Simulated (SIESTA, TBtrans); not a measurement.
# 4 layers of MgO(001) between V(100) leads (relaxed at zero bias, lead layers held): electron transport, part 2 of 2

Aim: how much does the transmission of 4 layers of MgO(001) between V(100) leads (relaxed at zero bias, lead layers held) hang on the level of theory, and what does each level cost? The current runs along the third cell vector; the first and last atoms are layers of the leads.

SIESTA 5.4.2 and TBtrans 5.4.2; PBE, numerical atomic orbitals (DZP), PseudoDojo norm-conserving files converted to PSML; other levels are named step by step (the session's first sound run).

So far, conductance (G₀): step 5 (transmission at zero bias, case PBE, DZP, periodic) 6.0e-5. Also open channels of the lead: step 5 2.54.

### 6. Self-consistent junction, 0 V, case basis SZP

This step: PBE, numerical atomic orbitals (SZP), PseudoDojo norm-conserving files converted to PSML; periodic run of the junction (SIESTA 5.4.2).

Changed here: basis SZP. A smaller basis is cheaper as a rule and a larger one more complete; the conductance shows what that is worth. The electrode was run again at this level first.

DEV.fdf

```
SystemLabel DEV
NumberOfAtoms 24
NumberOfSpecies 3
%block ChemicalSpeciesLabel
  1 23 V
  2 8 O
  3 12 Mg
%endblock ChemicalSpeciesLabel
LatticeConstant 1.0 Ang
%block LatticeVectors
  2.990000 0.000000 0.000000
  0.000000 2.990000 0.000000
  0.000000 0.000000 33.085000
%endblock LatticeVectors
AtomicCoordinatesFormat Ang
%block AtomicCoordinatesAndAtomicSpecies
  0.000000 0.000000 0.747500 1
  1.495000 1.495000 2.242500 1
  0.000000 0.000000 3.737500 1
  1.495000 1.495000 5.232500 1
  0.000000 0.000000 6.727500 1
  1.495000 1.495000 8.222500 1
  -0.000000 0.000000 9.787400 1
  1.495000 1.495000 11.119907 1
  1.495000 1.495000 13.342896 2
  0.000000 0.000000 13.315378 3
  0.000000 0.000000 15.476562 2
  1.495000 1.495000 15.489329 3
  1.495000 1.495000 17.608529 2
  -0.000000 0.000000 17.595725 3
  0.000000 0.000000 19.742388 2
  1.495000 1.495000 19.769688 3
  0.000000 0.000000 21.965019 1
  1.495000 1.495000 23.297610 1
  0.000000 0.000000 24.862500 1
  1.495000 1.495000 26.357500 1
  0.000000 0.000000 27.852500 1
  1.495000 1.495000 29.347500 1
  0.000000 0.000000 30.842500 1
  1.495000 1.495000 32.337500 1
%endblock AtomicCoordinatesAndAtomicSpecies
XC.Functional GGA
XC.Authors PBE
PAO.BasisSize SZP
PAO.EnergyShift 0.01 Ry
PAO.SplitNorm 0.15
Mesh.Cutoff 300 Ry
ElectronicTemperature 300 K
Spin non-polarized
MaxSCFIterations 200
SCF.MustConverge true
SCF.DM.Tolerance 0.0001
SCF.H.Tolerance 0.001 eV
SCF.Mixer.Method Pulay
SCF.Mixer.Weight 0.05
SCF.Mixer.History 10
WriteMullikenPop 1
%block kgrid.MonkhorstPack
  10 0 0 0.0
  0 10 0 0.0
  0 0 2 0.0
%endblock kgrid.MonkhorstPack
%block TS.Elecs
  Left
  Right
%endblock TS.Elecs
%block TS.Elec.Left
  HS ELEC.TSHS
  DM-init bulk
  chemical-potential Left
  semi-inf-direction -A3
  electrode-position 1
  bulk true
  Eta 0.0001 eV
  Out-of-core true
  tbt.Out-of-core false
%endblock TS.Elec.Left
%block TS.Elec.Right
  HS ELEC.TSHS
  DM-init bulk
  chemical-potential Right
  semi-inf-direction +A3
  electrode-position end -1
  bulk true
  Eta 0.0001 eV
  Out-of-core true
  tbt.Out-of-core false
%endblock TS.Elec.Right
%block TS.ChemPots
  Left
  Right
%endblock TS.ChemPots
%block TS.ChemPot.Left
  mu V/2
  contour.eq
    begin
      C-Left
      T-Left
    end
%endblock TS.ChemPot.Left
%block TS.Contour.C-Left
  part circle
  from -100.0 eV + V/2 to -10 kT + V/2
  points 40
  method g-legendre
%endblock TS.Contour.C-Left
%block TS.Contour.T-Left
  part tail
  from prev to inf
  points 10
  method g-fermi
%endblock TS.Contour.T-Left
%block TS.ChemPot.Right
  mu -V/2
  contour.eq
    begin
      C-Right
      T-Right
    end
%endblock TS.ChemPot.Right
%block TS.Contour.C-Right
  part circle
  from -100.0 eV - V/2 to -10 kT - V/2
  points 40
  method g-legendre
%endblock TS.Contour.C-Right
%block TS.Contour.T-Right
  part tail
  from prev to inf
  points 10
  method g-fermi
%endblock TS.Contour.T-Right
TS.Elecs.Neglect.Principal true
TS.Contours.Eq.Pole 2.5 eV
%block TS.Contours.nEq
  neq
%endblock TS.Contours.nEq
%block TS.Contour.nEq.neq
  part line
  from -|V|/2 - 5 kT to |V|/2 + 5 kT
  delta 0.02 eV
  method mid-rule
%endblock TS.Contour.nEq.neq
Diag.ParallelOverK true
SaveElectrostaticPotential true
DM.UseSaveDM true
SolutionMethod diagon
TS.HS.Save true
```

Command:

```console
OMP_NUM_THREADS=1 mpirun -n 4 siesta DEV.fdf > szp.scf0.out
```

Wall time 1.8 min (4 MPI ranks of Arm Neoverse V2, shared host); peak memory 0.98 GiB.

Numbers from this step:

- free energy: -40386.8496 eV
- Fermi energy: -5.263 eV
- orbitals: 276
- lead step: 0.01370 eV

Counted from each run's Fermi level, the end layer's on-site energies lie 0.014 eV from those of the bulk electrode, a small step on average. The largest force on an atom between the electrode layers is 0.52 eV/Å.

### 7. T(E) at 0 V, case basis SZP

This step: PBE, numerical atomic orbitals (SZP), PseudoDojo norm-conserving files converted to PSML; Hamiltonian of the periodic cell between leads' self-energies (TBtrans 5.4.2).

TBT.fdf

```
TS.Voltage 0 eV
TBT.HS DEV.TSHS
%block TBT.k
  18 0 0 0.0
  0 18 0 0.0
  0 0 1 0.0
%endblock TBT.k
%block TBT.Contour.line
  from -1.02 eV to 1.02 eV
  delta 0.04 eV
  method mid-rule
%endblock TBT.Contour.line
TBT.T.Bulk true
TBT.DOS.Gf true
TBT.T.Eig 0
TBT.Elecs.Eta 0.0001 eV
%include DEV.fdf
```

Command:

```console
OMP_NUM_THREADS=1 mpirun -n 4 tbtrans TBT.fdf > szp.tbt0.out
```

Wall time 90 s (4 MPI ranks); peak memory 0.2 GiB.

This step gave:

* transmission at the Fermi level: 5.41e-4
* open channels of the lead: 2.562
* conductance: 3.40e-4 G₀
* conductance per area: 2.95e11 S/m²

One spin. Transmission against energy, zero at the Fermi level:

energy (eV), transmission and a bar:
```
   -1.000     0.0021 ##
   -0.960     0.0013 #
   -0.880     0.0008 #
   -0.840     0.0016 #
   -0.800     0.0005 
   -0.720     0.0023 ##
   -0.680     0.0269 ########################
   -0.640     0.0014 #
   -0.560     0.0011 #
   -0.520     0.0001 
   -0.440     0.0001 
   -0.400     0.0002 
   -0.360     0.0002 
   -0.280     0.0004 
   -0.240     0.0004 
   -0.200     0.0007 #
   -0.160     0.0028 ##
   -0.120     0.0016 #
   -0.080     0.0008 #
   -0.040     0.0002 
    0.000     0.0005 
    0.040     0.0001 
    0.080     0.0001 
    0.120     0.0003 
    0.200     0.0002 
    0.240     0.0034 ###
    0.280     0.0255 #######################
    0.360     0.0040 ###
    0.400     0.0008 #
    0.440     0.0012 #
    0.520     0.0002 
    0.560     0.0003 
    0.640     0.0030 ###
    0.680     0.0339 ##############################
    0.720     0.0076 #######
    0.800     0.0029 ###
    0.840     0.0028 ##
    0.880     0.0036 ###
    0.960     0.0143 #############
    1.000     0.0248 ######################
```

The conductance is 3.4e-4 G0, 5.7 times that of the case PBE, DZP, periodic. That is a thermal mean; T at the Fermi level itself gives 5.4e-4 G0, and T(E) is not smooth near it. Per area that is a resistance of 3.39 Ω µm².

### 8. The ladder of levels

This step: transmission of one junction over levels of basis, functional and code, with cost (SIESTA post-processed).

The levels are set side by side. They share one geometry, unless a row names other leads, so they differ by the settings that each row names.

Times from shared hosts. Ladder, by row:

```csv
level,program,"T at E_F, sum over listed spins",conductance (G0),r.m.s. of T(E) from the first row,"core-minutes, all zero-bias steps"
"PBE, DZP, periodic",TBtrans,3.84e-5,5.95e-5,0,34.97
basis SZP,TBtrans,5.41e-4,3.40e-4,0.007368,13.95
```

1e-10 stands for smaller values and for energies where a level's lead has no channel. Table of transmission by energy, zero at the Fermi level:

```
energy (eV)  PBE, DZP, periodic  basis SZP
     -1.000              6.5e-5    0.00211
     -0.960              5.3e-5    0.00132
     -0.880              1.1e-4     8.3e-4
     -0.840              6.4e-5    0.00158
     -0.800              1.3e-4     5.3e-4
     -0.720              7.8e-5    0.00230
     -0.680              6.8e-5     0.0269
     -0.640              6.4e-5    0.00136
     -0.560              5.5e-5    0.00107
     -0.520              5.5e-5     1.1e-4
     -0.440              3.6e-5     1.5e-4
     -0.400              1.6e-4     2.1e-4
     -0.360              7.4e-5     1.8e-4
     -0.280              6.7e-5     3.8e-4
     -0.240              6.8e-5     3.9e-4
     -0.200              6.0e-5     6.7e-4
     -0.120              5.4e-5    0.00159
     -0.080              4.5e-5     8.3e-4
     -0.040              3.8e-5     2.3e-4
      0.000              3.8e-5     5.4e-4
      0.040              1.3e-4     9.2e-5
      0.080              6.9e-5     8.7e-5
      0.120              6.6e-5     2.5e-4
      0.200              1.2e-4     2.1e-4
      0.240              1.0e-3    0.00338
      0.280             0.00493     0.0255
      0.360             0.00113    0.00402
      0.400             0.00175     7.9e-4
      0.440              7.1e-5    0.00115
      0.520              8.9e-5     1.9e-4
      0.560              1.5e-4     3.2e-4
      0.640              3.9e-4    0.00304
      0.680              8.8e-4     0.0339
      0.720             0.00220    0.00761
      0.800              0.0129    0.00291
      0.840              0.0118    0.00276
      0.880             0.00827    0.00364
      0.960             0.00736     0.0143
      1.000              0.0109     0.0248
```

### 9. What came out

| Item | Value |
| --- | --- |
| conductance, PBE, DZP, periodic | 6.0e-5 G₀ |
| conductance, basis SZP | 3.4e-4 G₀ |
| largest force component left on a free atom in the relaxation shown, at its settings | 0.0893 eV/Å |

The conductance is 6.0e-5 G0 by PBE, DZP, periodic and spans 6.0e-5 (PBE, DZP, periodic) to 3.4e-4 G0 (basis SZP) over the 2 levels of the ladder counted here; side tests aren't counted. So the choice decides the result. In the case PBE, DZP, periodic the junction passes 0.0024 % of what the lead's channels allow, which is tunnelling. A band edge or a sharp feature lies within a few thermal energies of the Fermi level, so the conductance differs from T(E_F), and it and the thermopower move with small shifts of the levels. Among rungs that give a conductance the cost spans 14 to 35 core-minutes on shared hosts, where costs within about 30 % count as alike and the number of cycles enters too; no other level comes within 10 % of the conductance by PBE, DZP, periodic. In the case basis SZP T(E) doesn't run one way near the Fermi level; it lies from 8.7e-5 to 8.3e-4 within 0.08 eV. The transverse mesh and the energy step were not refined, so the conductance is not shown to be converged. The barrier is strained to the lead's lattice, with one termination and registry; semilocal functionals give it too small a gap. Of the session's 8 records, 1 is not shown: repeated electrode runs and relaxations, cycles of the same form as earlier ones, some side tests of settings, or summaries that rest on unsound runs.

[Logs are printed without paths, hosts, clocks, repeated set-up lines and the standing remarks that a program may print on its own settings, such as how far it seeks lower states.]

[Hosts, paths, dates, database ids (printed as entryN), source tags and the programs' standing remarks are cut or masked in the printed files.]
